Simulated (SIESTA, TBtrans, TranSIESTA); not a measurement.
# Green-function transport: 2 layers of BaO(001) between Ca(100) leads (relaxed at zero bias, lead layers held), part 2 of 5

How does 2 layers of BaO(001) between Ca(100) leads (relaxed at zero bias, lead layers held) carry current as the voltage rises? The current runs along the third cell vector; the first and last atoms are layers of the leads.

SIESTA 5.4.2, TranSIESTA 5.4.2 and TBtrans 5.4.2; LDA, numerical atomic orbitals (SZP), PseudoDojo norm-conserving files converted to PSML; Green functions with half-infinite leads (the session's first sound run).

So far. Step 2 (Relaxing the channel): The path lists 7 of the run's 8 geometries; the energy of the last one is missing from the table. From the first geometry to the last the energy changes by -0.266 eV. Step 3 (Bulk run of the lead): SIESTA lists orbital radii in bohr. The longest on the lead's atoms, 8.35 bohr, is 4.42 Å, so two such orbitals overlap up to 8.83 Å; the nearest atoms of layers two apart are 14.07 Å apart.

## 4. The junction at zero bias

This step: LDA, numerical atomic orbitals (SZP), PseudoDojo norm-conserving files converted to PSML; open system by non-equilibrium Green functions (TranSIESTA 5.4.2).

System of this step: 2 layers of BaO(001) between Ca(100) leads as built, then relaxed. The cell holds 16 atoms: 12 Ca, 2 O and 2 Ba. Cell: a = 3.903 Å, b = 3.903 Å, c = 37.960 Å, α = 90.0°, β = 90.0°, γ = 90.0°. Regions: left electrode layer, 4 atoms (4 Ca); scattering region, 8 atoms (4 Ca, 2 O and 2 Ba); right electrode layer, 4 atoms (4 Ca). The structure's axis is c.

Now the junction itself. A periodic cycle gives a start, then the density is found from Green functions with open boundaries, summed on a complex contour that starts below the deepest valence shell.

The input, DEV.fdf:

```
SystemLabel DEV
NumberOfAtoms 16
NumberOfSpecies 3
%block ChemicalSpeciesLabel
  1 20 Ca
  2 8 O
  3 56 Ba
%endblock ChemicalSpeciesLabel
LatticeConstant 1.0 Ang
%block LatticeVectors
  3.903229 0.000000 0.000000
  0.000000 3.903229 0.000000
  0.000000 0.000000 37.960000
%endblock LatticeVectors
AtomicCoordinatesFormat Ang
%block AtomicCoordinatesAndAtomicSpecies
  0.000000 0.000000 1.380000 1
  1.951615 1.951615 4.140000 1
  0.000000 0.000000 6.900000 1
  1.951615 1.951615 9.660000 1
  0.000001 0.000001 12.340632 1
  1.951615 1.951615 14.937887 1
  1.951615 1.951615 17.592874 2
  0.000001 0.000001 17.577664 3
  -0.000000 -0.000000 20.368214 2
  1.951614 1.951614 20.380376 3
  0.000001 0.000001 23.022227 1
  1.951615 1.951615 25.619849 1
  0.000000 0.000000 28.300000 1
  1.951615 1.951615 31.060000 1
  0.000000 0.000000 33.820000 1
  1.951615 1.951615 36.580000 1
%endblock AtomicCoordinatesAndAtomicSpecies
XC.Functional LDA
XC.Authors PW92
PAO.BasisSize SZP
PAO.EnergyShift 0.01 Ry
PAO.SplitNorm 0.15
Mesh.Cutoff 300 Ry
ElectronicTemperature 300 K
Spin non-polarized
MaxSCFIterations 200
SCF.MustConverge true
SCF.DM.Tolerance 0.002
SCF.H.Tolerance 0.03 eV
TS.SCF.DM.Tolerance 0.0001
TS.SCF.H.Tolerance 2.205e-04 Ry
SCF.Mixer.Method Pulay
SCF.Mixer.Weight 0.05
SCF.Mixer.History 10
WriteMullikenPop 1
%block kgrid.MonkhorstPack
  8 0 0 0.0
  0 8 0 0.0
  0 0 2 0.0
%endblock kgrid.MonkhorstPack
%block TS.Elecs
  Left
  Right
%endblock TS.Elecs
%block TS.Elec.Left
  HS ELEC.TSHS
  DM-init bulk
  chemical-potential Left
  semi-inf-direction -A3
  electrode-position 1
  bulk true
  Eta 0.0001 eV
  Out-of-core true
  tbt.Out-of-core false
%endblock TS.Elec.Left
%block TS.Elec.Right
  HS ELEC.TSHS
  DM-init bulk
  chemical-potential Right
  semi-inf-direction +A3
  electrode-position end -1
  bulk true
  Eta 0.0001 eV
  Out-of-core true
  tbt.Out-of-core false
%endblock TS.Elec.Right
%block TS.ChemPots
  Left
  Right
%endblock TS.ChemPots
%block TS.ChemPot.Left
  mu V/2
  contour.eq
    begin
      C-Left
      T-Left
    end
%endblock TS.ChemPot.Left
%block TS.Contour.C-Left
  part circle
  from -70.0 eV + V/2 to -10 kT + V/2
  points 40
  method g-legendre
%endblock TS.Contour.C-Left
%block TS.Contour.T-Left
  part tail
  from prev to inf
  points 10
  method g-fermi
%endblock TS.Contour.T-Left
%block TS.ChemPot.Right
  mu -V/2
  contour.eq
    begin
      C-Right
      T-Right
    end
%endblock TS.ChemPot.Right
%block TS.Contour.C-Right
  part circle
  from -70.0 eV - V/2 to -10 kT - V/2
  points 40
  method g-legendre
%endblock TS.Contour.C-Right
%block TS.Contour.T-Right
  part tail
  from prev to inf
  points 10
  method g-fermi
%endblock TS.Contour.T-Right
TS.Elecs.Neglect.Principal true
TS.Contours.Eq.Pole 2.5 eV
%block TS.Contours.nEq
  neq
%endblock TS.Contours.nEq
%block TS.Contour.nEq.neq
  part line
  from -|V|/2 - 5 kT to |V|/2 + 5 kT
  delta 0.02 eV
  method mid-rule
%endblock TS.Contour.nEq.neq
Diag.ParallelOverK true
SaveElectrostaticPotential true
DM.UseSaveDM true
SolutionMethod transiesta
TS.Voltage 0 eV
TS.SCF.dQ.Converge false
TS.Contours.nEq.Eta 0.005 eV
```

Run with:

```sh
OMP_NUM_THREADS=1 mpirun -n 4 siesta DEV.fdf > main.scf0.out
```

What it wrote:

```text
[set-up: chosen lines alone; mixer, timer, moment and ruler lines and repeats of a warning are left out throughout]
                           *  WELCOME TO SIESTA  *
reinit: Reading from file DEV.fdf
reinit: System Label: DEV
Semicore shell(s) with  8 electrons included in the valence for Ca
Semicore shell(s) with  8 electrons included in the valence for Ba
# WARNING: This information might be incomplete!
siesta: System type = bulk
initatomlists: Number of atoms, orbitals, and projectors:     16   130   278
redata: Spin configuration                          = none
redata: Mesh Cutoff                                 =   300.0000 Ry
redata: Max. number of SCF Iter                     =      200
Total number of electrons:   152.000000
siesta: k-grid: Number of k-points = 77
Electrode: Left has very few k-points in the semi-infinite direction, at least 20 is recommended.
ts: Voltage                                         =    0.0000 Volts
ts: Electronic temperature                          =  300.000000 K
ts: Solution method                                 =    BTD
ts:           >> Electrodes <<
ts: >> Left
ts:   Semi-infinite direction for electrode         = negative wrt. E3
ts:   Chemical shift                                =    0.000000 eV
ts:   Electronic temperature                        =  300.000000 K
ts:   Bulk H, S in electrode region                 =    T
ts: >> Right
ts:   Semi-infinite direction for electrode         = positive wrt. E3
ts:   Chemical shift                                =    0.000000 eV
ts:   Electronic temperature                        =  300.000000 K
ts:   Bulk H, S in electrode region                 =    T
ts:            >> Residual contour <<
ts:    Number of poles                              =   16
ts:          >> Equilibrium contour <<
 Left principal cell is perfect!
 Right principal cell is perfect!
Attempting to read DM, EDM from TSDE file... Failed...
Attempting to read DM from file... Failed...
transiesta: Initialization run using siesta
InitMesh: MESH = 48 x 48 x 400 = 921600
InitMesh: Mesh cutoff (required, used) =   300.000   306.881 Ry
[...]
iscf     Eharris(eV)        E_KS(eV)     FreeEng(eV)     dDmax    Ef(eV) dHmax(eV)
   scf:    1   -14947.233732   -15022.597616   -15022.610197  1.657642 -3.058687 34.207469
   scf:    2   -14986.312470   -15015.712659   -15015.721450  0.095304 -2.737543 46.010463
   scf:    3   -15027.022273   -15028.324397   -15028.337778  0.079839 -3.088004 17.773139
   scf:    4   -15036.721525   -15032.855223   -15032.870472  0.142031 -3.119947 14.337552
   scf:    5   -15037.740585   -15037.082751   -15037.095771  0.317924 -3.095319 11.444966
   scf:    6   -15036.250340   -15037.004295   -15037.017769  0.068421 -3.132711  5.205758
   scf:    7   -15034.097074   -15036.017409   -15036.030796  0.046531 -3.216603 13.116079
   scf:    8   -14868.068688   -14985.242158   -14985.255968  0.865043 -3.107083 82.204062
   scf:    9   -15035.749960   -15013.310690   -15013.321364  0.105418 -3.207866 52.674187
   scf:   10   -14391.574687   -14769.252916   -14769.287275  0.556446 -2.879205198.646359
   scf:   11   -15096.456814   -14967.509958   -14967.527054  0.395210 -3.120167 91.016076
   scf:   12   -14973.482229   -14970.572350   -14970.589608  0.075283 -3.151551 86.538430
   scf:   13   -15061.212262   -15034.793174   -15034.806427  0.534577 -3.338847 18.729637
   scf:   14   -15037.623929   -15036.408603   -15036.420914  0.080720 -3.318662 16.255642
   scf:   15   -15033.409742   -15035.084879   -15035.096493  0.035538 -3.280973 23.409859
   scf:   16   -15035.210459   -15035.149821   -15035.161322  0.010522 -3.277165 23.259300
   scf:   17   -15037.056141   -15036.156808   -15036.168366  0.009400 -3.288491 18.837942
   scf:   18   -15035.992284   -15036.074986   -15036.086537  0.000900 -3.287442 19.233483
   scf:   19   -15035.934287   -15036.004915   -15036.016470  0.001189 -3.286789 19.555675
   scf:   20   -15036.109536   -15036.057407   -15036.068937  0.001329 -3.286146 19.331544
   scf:   21   -15038.100971   -15037.224938   -15037.237043  0.014736 -3.311411 12.155661
   scf:   22   -15037.778605   -15037.527985   -15037.540572  0.006310 -3.320975  9.114056
   scf:   23   -15038.206179   -15038.126998   -15038.139876  0.040454 -3.341388  0.957711
   scf:   24   -15038.147614   -15038.144169   -15038.156662  0.014597 -3.335001  0.137485
[... further lines left out ...]
ts-q:    71.548    39.531     0.468    39.531     0.467  0.143E-01
ts-scf:    4   -18552.484988   -18552.635737   -18552.635737  0.003255 -3.328218  0.184328
ts-q:    71.559    39.531     0.465    39.531     0.465  0.212E-01
ts-scf:    5   -18552.695463   -18552.666025   -18552.666025  0.003142 -3.328218  0.174421
ts-q:    71.547    39.531     0.457    39.531     0.456 -0.882E-02
ts-scf:    6   -18552.278010   -18552.478470   -18552.478470  0.002833 -3.328218  0.328357
ts-q:    71.518    39.531     0.434    39.531     0.435 -0.813E-01
ts-scf:    7   -18551.464322   -18552.013999   -18552.013999  0.006492 -3.328218  1.406156
ts-q:    71.536    39.531     0.449    39.531     0.450 -0.336E-01
ts-scf:    8   -18552.728196   -18552.362269   -18552.362269  0.004308 -3.328218  0.664057
ts-q:    71.552    39.531     0.457    39.531     0.457 -0.313E-02
ts-scf:    9   -18552.786582   -18552.572159   -18552.572159  0.002861 -3.328218  0.178435
ts-q:    71.528    39.531     0.465    39.531     0.465 -0.101E-01
ts-scf:   10   -18552.674440   -18552.625945   -18552.625945  0.003081 -3.328218  0.491106
ts-q:    71.544    39.531     0.467    39.531     0.467  0.864E-02
ts-scf:   11   -18552.809275   -18552.716101   -18552.716101  0.002446 -3.328218  0.140560
ts-q:    71.556    39.531     0.463    39.531     0.463  0.134E-01
ts-scf:   12   -18552.677795   -18552.696914   -18552.696914  0.001528 -3.328218  0.096104
ts-q:    71.552    39.531     0.464    39.531     0.464  0.107E-01
ts-scf:   13   -18552.683705   -18552.690551   -18552.690551  0.000469 -3.328218  0.027313
ts-q:    71.552    39.531     0.463    39.531     0.463  0.905E-02
ts-scf:   14   -18552.665713   -18552.678282   -18552.678282  0.000140 -3.328218  0.002373
ts-q:    71.552    39.531     0.463    39.531     0.463  0.891E-02
ts-scf:   15   -18552.674879   -18552.676593   -18552.676593  0.000019 -3.328218  0.000213
SCF Convergence by DM+H criterion
max |DM_out - DM_in|         :     0.0000193964
max |H_out - H_in|      (eV) :     0.0002132222
     Q(TS) - Q(dev)          :     0.0089077784
SCF cycle converged after 15 iterations
[...]
siesta: E_KS(eV) =           -15038.2768
[...]
Max    1.051743    constrained
[...]
Max    1.051743    constrained
[...]
transiesta: Charge distribution, target =    152.00000
Total charge                  [Q]  :    152.00891
Device                        [D]  :     71.55159
Left                          [E1] :    39.53115
Left                 / device [C1] :     0.46309
Right                         [E2] :    39.53115
Right                / device [C2] :     0.46308
Other                         [O]  :      0.46885
Excess charge                [dQ]  :  8.90778E-03
[...]
siesta: Final energy (eV):
siesta:  Band Struct. =   -3763.037571
siesta:       Kinetic =    5225.094816
siesta:       Hartree =    5867.299314
siesta:         Edftu =       0.000000
siesta:       Eso     =       0.000000
siesta:    Ext. field =       0.000000
siesta:         Exch. =   -2631.551183
siesta:         Corr. =    -301.737862
siesta:     Bulk bias =       0.000000
siesta:   Exch.-corr. =   -2933.289045
siesta:  Ion-electron =  -17959.374894
siesta:       Ion-ion =   -5238.007007
siesta:       Ekinion =       0.000000
siesta: D3 dispersion =       0.000000
siesta:         Total =  -15038.276816
ts:         E-dN  =       0.000000
ts:     Band Stru =   -1607.419412
ts:       Kinetic =    2411.134455
ts:      Ion-elec =  -18659.814310
ts:         Total =  -18552.676593
siesta:         Fermi =      -3.328218
siesta: Atomic forces (eV/Ang):
siesta:      1    0.000001    0.000001   -0.000067
siesta:      2   -0.000001   -0.000001   -0.000979
siesta:      3    0.000001    0.000001   -0.043361
siesta:      4   -0.000001   -0.000001    0.465640
siesta:      5   -0.000000   -0.000000   -0.396533
siesta:      6    0.000001    0.000001   -0.400670
siesta:      7    0.000002    0.000002   -0.227498
siesta:      8   -0.000004   -0.000005   -1.038658
siesta:      9   -0.000001   -0.000001    0.219181
siesta:     10    0.000007    0.000006    1.051743
siesta:     11   -0.000003   -0.000002    0.395632
siesta:     12   -0.000000    0.000000    0.397942
siesta:     13    0.000001    0.000001   -0.467427
siesta:     14   -0.000001   -0.000001    0.043678
siesta:     15    0.000001    0.000001    0.000987
siesta:     16   -0.000001   -0.000001    0.000075
siesta: ----------------------------------------
siesta:    Tot    0.000001    0.000001   -0.000315
[...]
WARNING: BASIS_ENTHALPY and BASIS_HARRIS_ENTHALPY files are deprecated. They will be removed in future releases.
[...]
Mulliken Atomic Populations:
Atom #   charge [q] valence [e]  Species
     1    -0.000000   10.000000  Ca
     2     0.000000   10.000000  Ca
     3    -0.000566   10.000566  Ca
     4     0.003446    9.996554  Ca
     5     0.117687    9.882313  Ca
     6    -0.205026   10.205026  Ca
     7    -0.597857    6.597857  O
     8     0.676970    9.323030  Ba
     9    -0.597579    6.597579  O
    10     0.677741    9.322259  Ba
    11    -0.203922   10.203922  Ca
    12     0.117313    9.882687  Ca
    13     0.003452    9.996548  Ca
    14    -0.000566   10.000566  Ca
    15    -0.000000   10.000000  Ca
    16     0.000000   10.000000  Ca
--------------------
 Total    -0.008908
[...]
Job completed
Job completed
```

Run time: 41 s. Hardware: 4 MPI ranks of Arm Neoverse V1, shared host; peak memory 1 GiB.

Numbers from this step:

```yaml
orbitals: 130
excess_charge_of_the_open_region: 0.00891 e
```

The open region is not held to a fixed charge; it ends 0.0089 electron over neutrality, which is small. The largest force on an atom between the electrode layers and over 3 Å from them is 1.1 eV/Å.

## 5. Transmission at zero bias

This step: LDA, numerical atomic orbitals (SZP), PseudoDojo norm-conserving files converted to PSML; open system by non-equilibrium Green functions (TBtrans 5.4.2).

With the Hamiltonian fixed, the transmission follows on an energy grid along the real axis; no further self-consistency is needed.

The input, TBT.fdf:

```
TS.Voltage 0 eV
%block TBT.k
  14 0 0 0.0
  0 14 0 0.0
  0 0 1 0.0
%endblock TBT.k
%block TBT.Contour.line
  from -1.02 eV to 1.02 eV
  delta 0.04 eV
  method mid-rule
%endblock TBT.Contour.line
TBT.T.Bulk true
TBT.DOS.Gf true
TBT.T.Eig 0
TBT.Elecs.Eta 0.0001 eV
%include DEV.fdf
```

Run with:

```sh
OMP_NUM_THREADS=1 mpirun -n 4 tbtrans TBT.fdf > main.tbt0.out
```

What it wrote:

```text
[set-up: chosen lines alone; mixer, timer, moment and ruler lines and repeats of a warning are left out throughout]
                           *  WELCOME TO TBtrans  *
reinit: Reading from file TBT.fdf
reinit: System Label: DEV
tbt: Number of transport k-points = 100
tbt: Electronic temperature (reference)             =  300.0000 K
tbt: No applied bias
tbt:           >> Electrodes <<
tbt: >> Left
tbt:   Chemical shift                               =    0.000000 eV
tbt:   Electronic temperature                       =  300.000000 K
tbt:   Electrode self-energy imaginary Eta          =  0.1000E-03 eV
tbt: >> Right
tbt:   Chemical shift                               =    0.000000 eV
tbt:   Electronic temperature                       =  300.000000 K
tbt:   Electrode self-energy imaginary Eta          =  0.1000E-03 eV
ts:              >> TBtrans contour <<
 Left principal cell is perfect!
 Right principal cell is perfect!
Region (8): [A]-device
  [ 5 -- 12 ]
  [ 1 -- 4 ]
  [ 13 -- 16 ]
  [ 8 -- 12 ]
Region (2): [TRI] device region
tbt: [memory] sum of electrode and sparse: 1.086 MB
tbt: Estimated file size of DEV.TBT.nc: 2.594 MB
[...]
Currents (ensure entire Fermi function window):
Left -> Right, V [V] / I [A]:  0.00000     V /  0.00000     A
Left -> Right, V [V] / P [W]:  0.00000     V /  0.00000     W
```

Wall time 7.9 s (4 MPI ranks); peak memory 0.17 GiB.

Numbers from this step:

* transmission at the Fermi level: 0.08684
* open channels of the lead: 1.294
* conductance: 0.08809 G₀
* conductance per area: 4.48e13 S/m²

One spin. The transmission by energy, zero at the Fermi level:

energy (eV), transmission and a bar from the least value:
```
   -1.000      0.064 ##########
   -0.920      0.066 ###########
   -0.880      0.068 ############
   -0.840      0.074 ###############
   -0.800      0.071 #############
   -0.720      0.071 #############
   -0.640      0.066 ###########
   -0.600      0.074 ##############
   -0.520      0.083 ###################
   -0.480      0.084 ###################
   -0.440      0.073 ##############
   -0.360      0.081 ##################
   -0.320      0.069 ############
   -0.240      0.082 ##################
   -0.160      0.106 ##############################
   -0.120      0.100 ###########################
   -0.040      0.091 ######################
    0.000      0.087 #####################
    0.040      0.085 ####################
    0.120      0.092 #######################
    0.160      0.098 ##########################
    0.240      0.064 ##########
    0.320      0.048 ##
    0.360      0.044 
    0.440      0.051 ####
    0.520      0.051 ###
    0.600      0.047 ##
    0.640      0.046 #
    0.720      0.043 
    0.800      0.058 #######
    0.880      0.053 #####
    0.920      0.049 ###
    1.000      0.062 #########
```

At the mean Fermi level; k in fractions of b1, b2. Transmission by k, the first 40 of 100 rows:

```csv
k1,k2,weight,t
-0.4286,0,0.0102,0.03252
-0.3571,0,0.0102,0.03369
-0.2857,0,0.0102,0.0284
-0.2143,0,0.0102,0.08694
-0.1429,0,0.0102,0.2442
-0.07143,0,0.0102,0.5949
0,0,0.005102,0.7976
0.5,0,0.005102,0.04662
-0.4286,0.07143,0.0102,0.04276
-0.3571,0.07143,0.0102,0.03901
-0.2857,0.07143,0.0102,0.02632
-0.2143,0.07143,0.0102,0.08373
-0.1429,0.07143,0.0102,0.2142
-0.07143,0.07143,0.0102,0.4557
0,0.07143,0.0102,0.5949
0.07143,0.07143,0.0102,0.4557
0.1429,0.07143,0.0102,0.2142
0.2143,0.07143,0.0102,0.08373
0.2857,0.07143,0.0102,0.02632
0.3571,0.07143,0.0102,0.03901
0.4286,0.07143,0.0102,0.04276
0.5,0.07143,0.0102,0.05057
-0.4286,0.1429,0.0102,0.05761
-0.3571,0.1429,0.0102,0.05996
-0.2857,0.1429,0.0102,0.02506
-0.2143,0.1429,0.0102,0.06864
-0.1429,0.1429,0.0102,0.1372
-0.07143,0.1429,0.0102,0.2142
0,0.1429,0.0102,0.2442
0.07143,0.1429,0.0102,0.2142
0.1429,0.1429,0.0102,0.1372
0.2143,0.1429,0.0102,0.06864
0.2857,0.1429,0.0102,0.02506
0.3571,0.1429,0.0102,0.05996
0.4286,0.1429,0.0102,0.05761
0.5,0.1429,0.0102,0.05364
-0.4286,0.2143,0.0102,0.07053
-0.3571,0.2143,0.0102,1.67e-8
-0.2857,0.2143,0.0102,0.02334
-0.2143,0.2143,0.0102,0.04533
```

Mulliken DOS an atom, one spin over height of the atomic layer and energy from the Fermi level.

Values in states/eV, 22 rows by 6 columns, each cell a mean:
```
0.22 0.32 0.04 0.04 0.32 0.22
0.78 0.76 0.19 0.19 0.75 0.78
0.25 0.36 0.03 0.03 0.36 0.25
0.22 0.32 0.03 0.03 0.32 0.22
0.26 0.35 0.04 0.04 0.35 0.26
0.25 0.35 0.03 0.03 0.35 0.25
0.21 0.31 0.03 0.03 0.31 0.21
0.19 0.27 0.03 0.03 0.27 0.19
0.25 0.33 0.04 0.04 0.33 0.25
0.30 0.39 0.05 0.05 0.39 0.30
0.22 0.28 0.04 0.04 0.28 0.22
0.25 0.32 0.04 0.04 0.32 0.25
0.33 0.39 0.05 0.05 0.39 0.33
0.27 0.32 0.05 0.05 0.32 0.27
0.22 0.27 0.04 0.04 0.27 0.22
0.22 0.28 0.04 0.04 0.28 0.22
0.33 0.37 0.05 0.05 0.37 0.33
0.25 0.30 0.04 0.04 0.30 0.25
0.21 0.29 0.04 0.04 0.29 0.21
0.24 0.30 0.04 0.04 0.30 0.24
0.25 0.30 0.04 0.04 0.30 0.25
0.21 0.27 0.04 0.04 0.27 0.21
```
Columns: height of the atomic layer (Å) from 12.3 to 25.6; rows upwards: energy from the Fermi level (eV) from -1 to 1.

One spin. Open channels of the lead against energy, zero at the Fermi level:

```csv
energy (eV),open channels of the lead
-1.000,1.17
-0.920,1.15
-0.800,1.11
-0.720,1.23
-0.600,1.21
-0.520,1.29
-0.440,1.17
-0.320,1.09
-0.240,1.29
-0.160,1.25
-0.040,1.33
0.000,1.29
0.040,1.29
0.160,1.46
0.240,1.25
0.320,1.19
0.440,1.30
0.520,1.38
0.600,1.38
0.720,1.32
0.800,1.40
0.920,1.46
1.000,1.50
```

One spin; device region. The density of states, device by energy, zero at the Fermi level; read off at these points:

```csv
energy (eV),"density of states, device (states/eV)"
-1.000,1.13
-0.960,1.12
-0.880,1.23
-0.840,1.43
-0.800,1.22
-0.720,1.24
-0.680,1.11
-0.640,1.19
-0.560,1.41
-0.520,1.65
-0.440,1.11
-0.400,1.15
-0.360,1.23
-0.280,1.40
-0.240,1.37
-0.200,1.33
-0.160,2.00
-0.120,1.34
-0.080,1.37
-0.040,1.31
0.000,1.22
0.040,1.18
0.080,1.19
0.120,1.50
0.160,1.71
0.200,1.56
0.240,1.18
0.280,1.09
0.360,0.955
0.400,1.18
0.440,1.18
0.520,1.39
0.560,1.38
0.640,1.40
0.680,1.22
0.720,1.16
0.800,1.59
0.840,1.40
0.880,7.15
0.960,1.22
1.000,1.26
```

The conductance is 0.0881 G0. By hand: With G0 = 2e²/h = 77.48 µS, G = 0.0881 × 77.48 µS = 6.83 µS, a resistance of 147 kΩ a cell. Per area that is a resistance of 0.0223 Ω µm², or 20.8 fΩ m² once the contact resistance of the lead's 1.306 channels (thermal mean) is taken off.

(Part 2 of 5 ends here.)

[Logs are printed without paths, hosts, clocks, repeated set-up lines and the standing remarks that a program may print on its own settings, such as how far it seeks lower states.]

[Hosts, paths, dates, database ids (printed as entryN), source tags and the programs' standing remarks are cut or masked in the printed files.]

[The hand estimate by Mott's formula is printed only where it lies within 25 % of the full integral.]
